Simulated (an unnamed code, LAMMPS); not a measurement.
# A ladder of settings on liquid dimethylformamide at 298 K (192 atoms), part 2 of 4

Aim: see how far forces, energy, pressure and gap of liquid dimethylformamide at 298 K (192 atoms) move when the settings change, and what each change costs. A setting counts as converged where the r.m.s. difference of forces stays under 1 % of the r.m.s. force.

unnamed code; Kohn-Sham DFT, PBE+D3(BJ), PAW (set soft_2), plane waves.

The cell: 48 C, 16 N, 16 O and 112 H. The network of contacts between molecules at the start is that of the classical potential that made the cell. The Brillouin zone is sampled at Γ only, in a cell whose shortest periodic width is 13 Å.

So far. Step 4 (Cutoff 350 eV): Forces differ from the reference by 23 meV/Å r.m.s., 2.4 % of their size, over a tolerance of 1 %; the energy by +24 meV/atom and the pressure by +0.18 GPa.

**5. Spin polarised**

Spin is switched on, but no starting moments are typed.

Input file input.yaml:

```yaml
crystal:
  lattice:
    - [12.71558, 0.0, 0.0]
    - [0.0, 12.71558, 0.0]
    - [0.0, 0.0, 12.71558]
  atoms:
    [... the 192 atom lines of step 3 ...]
kpoints:
  mp_grid: { grid: [1, 1, 1] }
hamiltonian:
  xc: pbe
  dispersion: d3bj
scf:
  occupations: { method: fixed }
  lower_state_search: "off"
output:
  forces: true
  stress: true
  populations: true
  dos:
    method: { smearing: { sigma: 0.1 } }
    de: 0.1
    projected: { site_lists: { C: [C], H: [H], "N": ["N"], O: [O] } }
  eigenvalues: true
magnetization:
  spin_polarized: true
```

On the command line:

```bash
dft run input.yaml --threads 4 --pin off --max-ram 8192MiB --backend cpu --events-out ev --progress --plain --runs-dir out
```

Numbers of over 12 decimals in the logs are rounded to 6 here.

The program printed:

```text
[...]
Crystal: 192 atoms, lattice volume = 2055.931 Å³
Basis set: ecut = 420 eV, 40243 PW (Γ), exchange–correlation on 180×180×180 points (8 copies of the dense FFT grid, shifted against one another)
Bands: 432, of which v1, the nominal top of the filled ones, is band 240 counted from 1 (239 counted from 0)
Symmetry: 1 space group operations
[...]
k-points: 1
[...]
SCF iter   1: F=—  HF=-29154.829604 eV  |F-HF|=—  |Δ(HF+E_count)|=         —  Δρ=5.65e-2 (↑5.65e-2 ↓5.65e-2)  dr2=2.71e2  dr2_m=0.00e0  M=0.000 μB ∫|m|=0.000 μB  β_m=0.30  ethr=3.10e-3  ⟨swp⟩=5.0  Hψ=1517  notcnv=0  defer=188
[...]
spin=Collinear: Resta preconditioning applied to the charge; magnetization (m = ρ↑ − ρ↓) channel mixes plain (no charge-response kernel on spin).
SCF iter   2: F=—  HF=-29095.122687 eV  |F-HF|=—  |Δ(HF+E_count)|=    5.97e1  Δρ=3.53e-2 (↑3.53e-2 ↓3.53e-2)  dr2=9.32e1  dr2_m=0.00e0  M=0.000 μB ∫|m|=0.000 μB  β_m=0.50  ethr=3.10e-3  ⟨swp⟩=3.0  Hψ=712  notcnv=0  defer=189
SCF iter   3: F=—  HF=-29064.147314 eV  |F-HF|=—  |Δ(HF+E_count)|=    3.10e1  Δρ=1.06e-2 (↑1.06e-2 ↓1.06e-2)  dr2=6.88e0  dr2_m=0.00e0  M=0.000 μB ∫|m|=0.000 μB  β_m=0.53  ethr=3.10e-3  ⟨swp⟩=3.0  Hψ=742  notcnv=0  defer=188
[...]
SCF iter  12: F=—  HF=-29062.604912 eV  |F-HF|=—  |Δ(HF+E_count)|=   1.41e-6  Δρ=1.78e-6 (↑1.78e-6 ↓1.78e-6)  dr2=2.87e-7  dr2_m=0.00e0  M=0.000 μB ∫|m|=0.000 μB  β_m=0.63  ethr=1.16e-9  ⟨swp⟩=2.0  Hψ=484  notcnv=0  defer=190
SCF iter  13: F=-29062.604912 eV  HF=-29062.604912 eV  |F-HF|=1.53e-8  |Δ(HF+E_count)|=   7.03e-9  Δρ=8.02e-7 (↑8.02e-7 ↓8.02e-7)  dr2=5.80e-8  dr2_m=0.00e0  M=0.000 μB ∫|m|=0.000 μB  ethr=2.08e-11  ⟨swp⟩=16.0  Hψ=3240  notcnv=0
SCF 1 converged in 13 iterations: F = -29062.604912 eV  dr2 = 5.80e-8
[...]
SCF converged after 13 iterations
Magnetization: 0.0000 μB (240.0000 up, 240.0000 down)
Absolute magnetization: 0.0000 μB (∫|ρ↑−ρ↓|)
[...]
Per-site moments (μB) at R_I (Å): [(0.0, 0.436694), (0.0, 0.566323), (0.0, 0.439854), (0.0, 0.480433), (0.0, 0.517570), (0.0, 0.455195), (0.0, 0.471044), (0.0, 0.436694), [...]
Free energy (F): -29062.604912 eV
[...]
Internal energy: -29062.604912 eV  (E = F + TS)
E sigma→0 (E₀):  -29062.604912 eV
Fermi energy:    -0.827820 eV
[...]
Σ components = -29062.604912   (vs F -29062.604912, Δ=0.00e0)
--- Forces (eV/Å), atoms counted from 1 ---
  atom   1  C     -2.04644057     1.31333326    -0.05477607
  atom   2  N      1.74609829     0.62429378     0.98770930
  atom   3  C     -1.66041613    -0.50882285    -0.58590357
  atom   4  C     -0.05771886    -1.13776725    -0.80568091
[...]
atom 192  H     -0.03434644    -0.18849618     0.01620901
  max |Σ_I F_I| component: 3.74e-5 eV/Å
--- Stress (GPa, compression-positive) ---
        1.116148      -0.338053       0.195017
       -0.338053       2.005869      -0.459553
        0.195017      -0.459554       2.983695
  P = ⅓ Tr σ = 2.0352 GPa (20.352 kbar)
--- Band table (eV) ---
[...]
--- Löwdin populations: 192 sites ---
  site symbol       q [e]    m [muB]
     0      C      4.3431     0.0000
     1      N      5.0722     0.0000
     2      C      4.3484     0.0000
[...]
191      H      0.8380     0.0000
  spilling = 0.014179 (of n_electrons = 480.000000)
```

Wall time 17 s (4 threads of AMD EPYC 9R45, shared host); peak memory 3.2 GiB.

The program notes that spin was on with no starting moments.

Keys that differ from the reference: magnetization.spin_polarized = true and scf.lower_state_search = "off".

Forces differ from the reference by 0.015 meV/Å r.m.s., 0.0016 % of their size. The run ended on the unpolarised solution; from a start without moments that doesn't show that none is preferred.

Read from the output:

* free energy: -29062.6049 eV
* free energy per atom: -151.3677 eV/atom
* SCF cycles: 13
* pressure: 2.035 GPa
* r.m.s. force component: 0.9355 eV/Å
* longest force: 4.934 eV/Å
* Fermi energy: -0.8278 eV
* gap (highest filled to lowest empty level): 4.18 eV
* spilling of the projection: 0.01418

Length of the force by element and coordination:

| element | coordination | atoms | mean length of the force (eV/Å) | spread | least | most |
| --- | --- | --- | --- | --- | --- | --- |
| C | all | 48 | 1.91 | 0.818 | 0.530 | 4.93 |
| C | 3 | 16 | 1.77 | 1.05 | 0.563 | 4.93 |
| C | 4 | 32 | 1.98 | 0.663 | 0.530 | 3.49 |
| H | all | 112 | 1.03 | 0.605 | 0.158 | 2.99 |
| N | all | 16 | 2.01 | 0.630 | 1.05 | 3.31 |
| O | all | 16 | 1.66 | 1.17 | 0.579 | 4.35 |

Löwdin charges by element and coordination (they lack the spilled electrons, 0.035 e an atom on average):

| element | coordination | atoms | mean charge (e) | spread | least | most |
| --- | --- | --- | --- | --- | --- | --- |
| C | all | 48 | -0.130 | 0.307 | -0.381 | 0.328 |
| C | 3 | 16 | 0.303 | 0.0088 | 0.288 | 0.328 |
| C | 4 | 32 | -0.347 | 0.0187 | -0.381 | -0.312 |
| H | all | 112 | 0.191 | 0.0243 | 0.109 | 0.235 |
| N | all | 16 | -0.0785 | 0.0141 | -0.110 | -0.0568 |
| O | all | 16 | -0.445 | 0.0175 | -0.464 | -0.393 |

Density of states as counts of states in windows of 1 eV (from the Fermi level), total and the larger projections:

| from (eV) | to (eV) | total up | total down | C p | H s | O p | N p | C s |
| --- | --- | --- | --- | --- | --- | --- | --- | --- |
| -18 | -17 | 5.2 | 5.2 | 2.7 | 0.6 | 0.0 | 0.1 | 1.7 |
| -17 | -14 | 0.0 | 0.0 | 0.0 | 0.0 | 0.0 | 0.0 | 0.0 |
| -14 | -13 | 2.6 | 2.6 | 0.2 | 1.3 | 0.0 | 1.3 | 2.3 |
| -13 | -12 | 16.2 | 16.2 | 1.5 | 8.1 | 0.1 | 7.6 | 14.3 |
| -12 | -11 | 13.1 | 13.1 | 3.3 | 5.0 | 0.2 | 7.0 | 8.8 |
| -11 | -9 | 0.0 | 0.0 | 0.0 | 0.0 | 0.0 | 0.0 | 0.0 |
| -9 | -8 | 16.0 | 16.0 | 10.4 | 9.2 | 1.0 | 2.2 | 5.6 |
| -8 | -7 | 12.9 | 12.9 | 12.4 | 5.2 | 1.7 | 4.5 | 1.2 |
| -7 | -6 | 25.6 | 25.6 | 23.0 | 9.1 | 4.6 | 10.9 | 1.1 |
| -6 | -5 | 13.5 | 13.5 | 10.8 | 4.9 | 4.5 | 4.1 | 0.6 |
| -5 | -4 | 42.4 | 42.4 | 40.9 | 21.7 | 14.2 | 4.3 | 0.4 |
| -4 | -3 | 33.6 | 33.6 | 33.2 | 15.1 | 14.3 | 2.7 | 0.2 |
| -3 | -1 | 0.0 | 0.0 | 0.0 | 0.0 | 0.0 | 0.0 | 0.0 |
| -1 | 0 | 30.8 | 30.8 | 3.0 | 7.8 | 32.4 | 16.6 | 0.2 |
| 0 | 1 | 1.2 | 1.2 | 0.1 | 0.3 | 1.2 | 0.8 | 0.0 |
| 1 | 4 | 0.0 | 0.0 | 0.0 | 0.0 | 0.0 | 0.0 | 0.0 |
| 4 | 5 | 16.7 | 16.7 | 13.7 | 4.7 | 5.8 | 3.2 | 1.4 |

With fixed occupations the program's Fermi level is the highest filled level; weight inside the gap is the broadening of levels at its edges.

Between -22 and -18 eV lie 54 more states.

The levels nearest the highest filled one (over half full), pooled over k-points and spins:

| level less the highest filled one (eV) | occupation |
| --- | --- |
| -0.108 | 1 |
| -0.108 | 1 |
| -0.029 | 1 |
| -0.029 | 1 |
| 0 | 1 |
| 0 | 1 |
| 4.18 | 0 |
| 4.18 | 0 |
| 4.37 | 0 |
| 4.37 | 0 |
| 4.37 | 0 |
| 4.37 | 0 |

**6. Charge +1 (smearing 0.025 eV, spin polarised)**

One electron is taken out with the atoms held, which probes the frontier levels; spin is allowed. Besides, the occupations change to fermi-dirac smearing of 0.025 eV.

input.yaml, the sections that differ from step 5:

```yaml
total_charge: 1
scf:
  occupations: { method: fermi_dirac, width: 0.025 }
  lower_state_search: "off"
output:
  forces: true
  stress: true
  populations: true
  dos:
    method: { smearing: { sigma: 0.1 } }
    de: 0.1
    projected: { site_lists: { C: [C], H: [H], "N": ["N"], O: [O] } }
  eigenvalues: true
  write_density: true
  write_potential: true
  volumetric_format: npy
# crystal, kpoints, hamiltonian, magnetization: as in step 5
```

The program printed:

```text
[...]
Crystal: 192 atoms, lattice volume = 2055.931 Å³
Basis set: ecut = 420 eV, 40243 PW (Γ), exchange–correlation on 180×180×180 points (8 copies of the dense FFT grid, shifted against one another)
Bands: 432, of which v1, the nominal top of the filled ones, is band 240 counted from 1 (239 counted from 0)
Symmetry: 1 space group operations
[...]
k-points: 1
[...]
SCF iter   1: F=—  HF=-29157.119298 eV  |F-HF|=—  |Δ(HF+E_count)|=         —  Δρ=5.73e-2 (↑5.73e-2 ↓5.73e-2)  dr2=2.87e2  dr2_m=0.00e0  M=0.000 μB ∫|m|=0.000 μB  β_m=0.30  ethr=3.10e-3  ⟨swp⟩=6.0  Hψ=2018  notcnv=0  defer=25
[...]
SCF iter   3: F=—  HF=-29071.860241 eV  |F-HF|=—  |Δ(HF+E_count)|=    2.37e1  Δρ=2.36e-2 (↑2.36e-2 ↓2.36e-2)  dr2=5.01e1  dr2_m=0.00e0  M=0.000 μB ∫|m|=0.000 μB  β_m=0.41  ethr=3.10e-3  ⟨swp⟩=3.0  Hψ=954  notcnv=0  defer=188
[...]
SCF iter  39: F=-29061.682923 eV  HF=-29061.682923 eV  |F-HF|=4.66e-8  |Δ(HF+E_count)|=   1.93e-9  Δρ=8.90e-7 (↑2.78e-7 ↓8.90e-7)  dr2=5.10e-8  dr2_m=2.90e-9  M=0.729 μB ∫|m|=0.834 μB  β_m=0.36  ethr=1.07e-12  ⟨swp⟩=5.0  Hψ=3551  notcnv=0
SCF iter  40: F=-29061.682923 eV  HF=-29061.682923 eV  |F-HF|=5.49e-9  |Δ(HF+E_count)|=   2.09e-9  Δρ=2.87e-7 (↑1.68e-7 ↓2.87e-7)  dr2=6.10e-9  dr2_m=3.14e-10  M=0.729 μB ∫|m|=0.834 μB  ethr=1.07e-12  ⟨swp⟩=4.5  Hψ=3335  notcnv=0
SCF 1 converged in 40 iterations: F = -29061.682923 eV  dr2 = 6.10e-9
[...]
SCF converged after 40 iterations
Magnetization: 0.7287 μB (239.8643 up, 239.1357 down)
Absolute magnetization: 0.8345 μB (∫|ρ↑−ρ↓|, with the PAW one-centre terms)
[...]
Per-site moments (μB) at R_I (Å): [(1.4697411698950596e-5, 0.436694), (0.012544, 0.566323), (0.000211674, 0.439854), (-0.0011098, 0.480433), (0.013681, 0.517570), [...]
Free energy (F): -29061.682923 eV
[...]
Internal energy: -29061.610156 eV  (E = F + TS)
E sigma→0 (E₀):  -29061.646539 eV
Entropy (-TS):   -0.072768 eV (-0.379 meV/atom)
Fermi energy:    -1.001704 eV
[...]
Σ components = -29061.682923   (vs F -29061.682923, Δ=0.00e0)
--- Forces (eV/Å), atoms counted from 1 ---
  atom   1  C     -2.07731270     1.28933854    -0.08494485
  atom   2  N      1.66104517     0.61665665     1.01511073
  atom   3  C     -1.62333676    -0.47905207    -0.53651236
  atom   4  C      0.00600577    -1.07879051    -0.84289968
[...]
atom 192  H     -0.02690287    -0.20481157     0.01178990
  max |Σ_I F_I| component: 1.90e-5 eV/Å
--- Stress (GPa, compression-positive) ---
        1.228882      -0.343505       0.189499
       -0.343505       2.081977      -0.443399
        0.189499      -0.443400       3.061204
  P = ⅓ Tr σ = 2.1240 GPa (21.240 kbar)
--- Band table (eV) ---
[...]
--- Löwdin populations: 192 sites ---
  site symbol       q [e]    m [muB]
     0      C      4.3415     0.0000
     1      N      5.0541     0.0254
     2      C      4.3463     0.0004
[...]
191      H      0.8330     0.0012
  spilling = 0.014229 (of n_electrons = 479.000000)
```

Run time: 60 s. Hardware: 4 threads; peak memory 4.7 GiB; 3.9 min of CPU time.

Keys that differ from the reference: magnetization.spin_polarized = true, scf.lower_state_search = "off", scf.occupations.method = "fermi_dirac", scf.occupations.width = 0.025 and total_charge = 1.

Forces differ from the reference by 35 meV/Å r.m.s., 3.8 % of their size. It took 4.2 times the reference's time (shared host, so rough). The charged cell sits on a uniform background, and 8 levels, counted over both spins, are partly filled, with a moment of 0.73 μB; smearing, self-interaction or a start without moments can each leave the charge so.

Read from the output:

| Item | Value |
| --- | --- |
| free energy | -29061.6829 eV |
| free energy per atom | -151.3629 eV/atom |
| SCF cycles | 40 |
| pressure | 2.124 GPa |
| r.m.s. force component | 0.9269 eV/Å |
| longest force | 4.823 eV/Å |
| Fermi energy | -1.002 eV |
| levels partly filled by over 2 per cent | 8 |
| total moment | 0.7287 μB |
| absolute moment | 0.8345 μB |
| spilling of the projection | 0.01423 |

Length of the force by element and coordination:

| element | coordination | atoms | mean length of the force (eV/Å) | spread | least | most |
| --- | --- | --- | --- | --- | --- | --- |
| C | all | 48 | 1.90 | 0.803 | 0.467 | 4.82 |
| C | 3 | 16 | 1.74 | 1.01 | 0.467 | 4.82 |
| C | 4 | 32 | 1.98 | 0.66 | 0.538 | 3.43 |
| H | all | 112 | 1.03 | 0.607 | 0.157 | 3.00 |
| N | all | 16 | 1.94 | 0.630 | 1.00 | 3.22 |
| O | all | 16 | 1.65 | 1.16 | 0.542 | 4.29 |

Löwdin charges by element and coordination (they lack the spilled electrons, 0.035 e an atom on average):

| element | coordination | atoms | mean charge (e) | spread | least | most |
| --- | --- | --- | --- | --- | --- | --- |
| C | all | 48 | -0.127 | 0.308 | -0.378 | 0.333 |
| C | 3 | 16 | 0.308 | 0.0087 | 0.294 | 0.333 |
| C | 4 | 32 | -0.345 | 0.0187 | -0.378 | -0.310 |
| H | all | 112 | 0.194 | 0.0236 | 0.114 | 0.237 |
| N | all | 16 | -0.0631 | 0.015 | -0.0945 | -0.0387 |
| O | all | 16 | -0.428 | 0.0148 | -0.445 | -0.380 |

States in the cell by windows of 1 eV, zero at the Fermi level; the larger projections on atomic orbitals stand beside the total:

| from (eV) | to (eV) | total up | total down | C p | H s | O p | N p | C s |
| --- | --- | --- | --- | --- | --- | --- | --- | --- |
| -18 | -17 | 7.2 | 7.6 | 3.8 | 0.8 | 0.1 | 0.1 | 2.5 |
| -17 | -14 | 0.0 | 0.0 | 0.0 | 0.0 | 0.0 | 0.0 | 0.0 |
| -14 | -13 | 0.2 | 0.2 | 0.0 | 0.1 | 0.0 | 0.1 | 0.2 |
| -13 | -12 | 17.0 | 17.0 | 1.3 | 8.6 | 0.1 | 8.1 | 15.3 |
| -12 | -11 | 14.8 | 14.8 | 3.6 | 5.6 | 0.2 | 8.0 | 10.0 |
| -11 | -9 | 0.0 | 0.0 | 0.0 | 0.0 | 0.0 | 0.0 | 0.0 |
| -9 | -8 | 16.0 | 16.0 | 10.3 | 9.2 | 1.0 | 2.2 | 5.6 |
| -8 | -7 | 8.8 | 8.5 | 8.3 | 3.5 | 1.2 | 2.9 | 0.8 |
| -7 | -6 | 25.3 | 25.2 | 23.6 | 9.3 | 3.6 | 10.9 | 1.2 |
| -6 | -5 | 15.1 | 15.4 | 11.1 | 4.6 | 5.6 | 5.5 | 0.9 |
| -5 | -4 | 38.3 | 37.9 | 36.7 | 19.5 | 12.6 | 4.1 | 0.3 |
| -4 | -3 | 40.4 | 40.8 | 40.4 | 18.9 | 16.4 | 3.1 | 0.3 |
| -3 | -2 | 0.1 | 0.2 | 0.1 | 0.1 | 0.1 | 0.0 | 0.0 |
| -2 | -1 | 0.0 | 0.0 | 0.0 | 0.0 | 0.0 | 0.0 | 0.0 |
| -1 | 0 | 31.5 | 30.4 | 3.2 | 7.9 | 32.6 | 16.5 | 0.2 |
| 0 | 1 | 0.5 | 1.6 | 0.1 | 0.3 | 0.8 | 0.8 | 0.0 |
| 1 | 4 | 0.0 | 0.0 | 0.0 | 0.0 | 0.0 | 0.0 | 0.0 |
| 4 | 5 | 15.2 | 14.9 | 13.0 | 3.8 | 5.5 | 3.0 | 1.1 |

Between -21 and -18 eV lie 49 more states.

The levels nearest the highest filled one (over half full), pooled over k-points and spins:

| level less the highest filled one (eV) | occupation |
| --- | --- |
| -0.0554 | 0.944 |
| -0.0527 | 0.938 |
| -0.0413 | 0.906 |
| -0.0336 | 0.876 |
| -0.0213 | 0.812 |
| 0 | 0.648 |
| 4.40 | 0 |
| 4.41 | 0 |
| 4.53 | 0 |
| 4.54 | 0 |
| 4.55 | 0 |
| 4.56 | 0 |

Spin density in the bc plane at fractional x = 0.011, with atoms of N and H and C and O within 0.2 Å of it.

Ten even steps from '0' (-0.13 × 1e-2 e/Å³) to '9' (1.68 × 1e-2 e/Å³), each cell a mean:
```
000000000000000000000000000000000000
000000000000000000000011111000000000
000000122100000000000001111000000000
000000178100000000000000000000000000
000000012000000000000000000000000000
000000000000000000000000000000000000
100000000122100000000000000000000001
100000001494100000000000000000000001
000011000352000000000000000000111000
000000000000000000000000000000111100
000000000000000000000000000000010000
000000000000000000000000000000000000
110000000000000000000000000000001111
100000000000000000000000000000001111
000000000000000000110000001100000000
000000000000000000000000011100001100
000000000000000000000000000000013321
000000000000000000000000000000003521
000000000000000000000000000000011110
000000000000000000000000000000001100
000000000000000000000000000000000000
000000000000000000000000000000000000
000000000000000000000000000000000000
000000000000000000000000000000000000
```
Columns run along b (12.7 Å), rows up along c (12.7 Å). Atoms in or near the plane, at fractional coordinates: N at (0.68, 0.92), H at (0.79, 0.03), H at (0.67, 0.08), N at (0.29, 0.68), C at (0.39, 0.62), C at (0.29, 0.78), O at (0.22, 0.84), C at (0.93, 0.50), H at (0.01, 0.47), H at (0.87, 0.44), H at (0.52, 0.38), H at (0.73, 0.36).

Electrostatic potential energy in the bc plane at fractional x = 0.011, with atoms of N and H and C and O within 0.2 Å of it. With pseudopotentials it is smooth inside the atoms' cores, unlike the true potential.

Ten even steps from '0' (-38 eV) to '9' (6 eV), each cell a mean:
```
999999999999999999999986447889999999
999999999999999999999971005999999999
999999855899999999999983127999999999
999999300167899999999998889999999999
999999621001689999999999999999999999
999999986101689999999999999999999999
899999998413789999999999999999999987
899877886000466778999999999999999998
999988777422300278999999999999999999
999999878888500279999999999999998889
999999999999866899999999999999987568
789999999999988999999999999999971004
159999999999999999999999999999851013
789999999999999999889999999999713788
999999999999999998227999985799988999
999999999999999998778999972589999999
999999999999999999999999988999998899
999999999999999999999999999999983379
999999999999999999999999999999996689
999999999999999999999999999999999999
999999999999999999999999899999999999
999999999999999999999984378999999999
999999999999999999999986456746999999
999999999999999999999998644625899999
```
Columns run along b (12.7 Å; values clipped at the 3rd and 97th percentile), rows up along c (12.7 Å). Atoms in or near the plane, at fractional coordinates: N at (0.68, 0.92), H at (0.79, 0.03), H at (0.67, 0.08), N at (0.29, 0.68), C at (0.39, 0.62), C at (0.29, 0.78), O at (0.22, 0.84), C at (0.93, 0.50), H at (0.01, 0.47), H at (0.87, 0.44), H at (0.52, 0.38), H at (0.73, 0.36).

[end of part 2 of 4]

[Logs are printed without paths, hosts, clocks, repeated set-up lines and the standing remarks that a program may print on its own settings, such as how far it seeks lower states.]

[Hosts, paths, dates, database ids (printed as entryN), source tags and the programs' standing remarks are cut or masked in the printed files.]
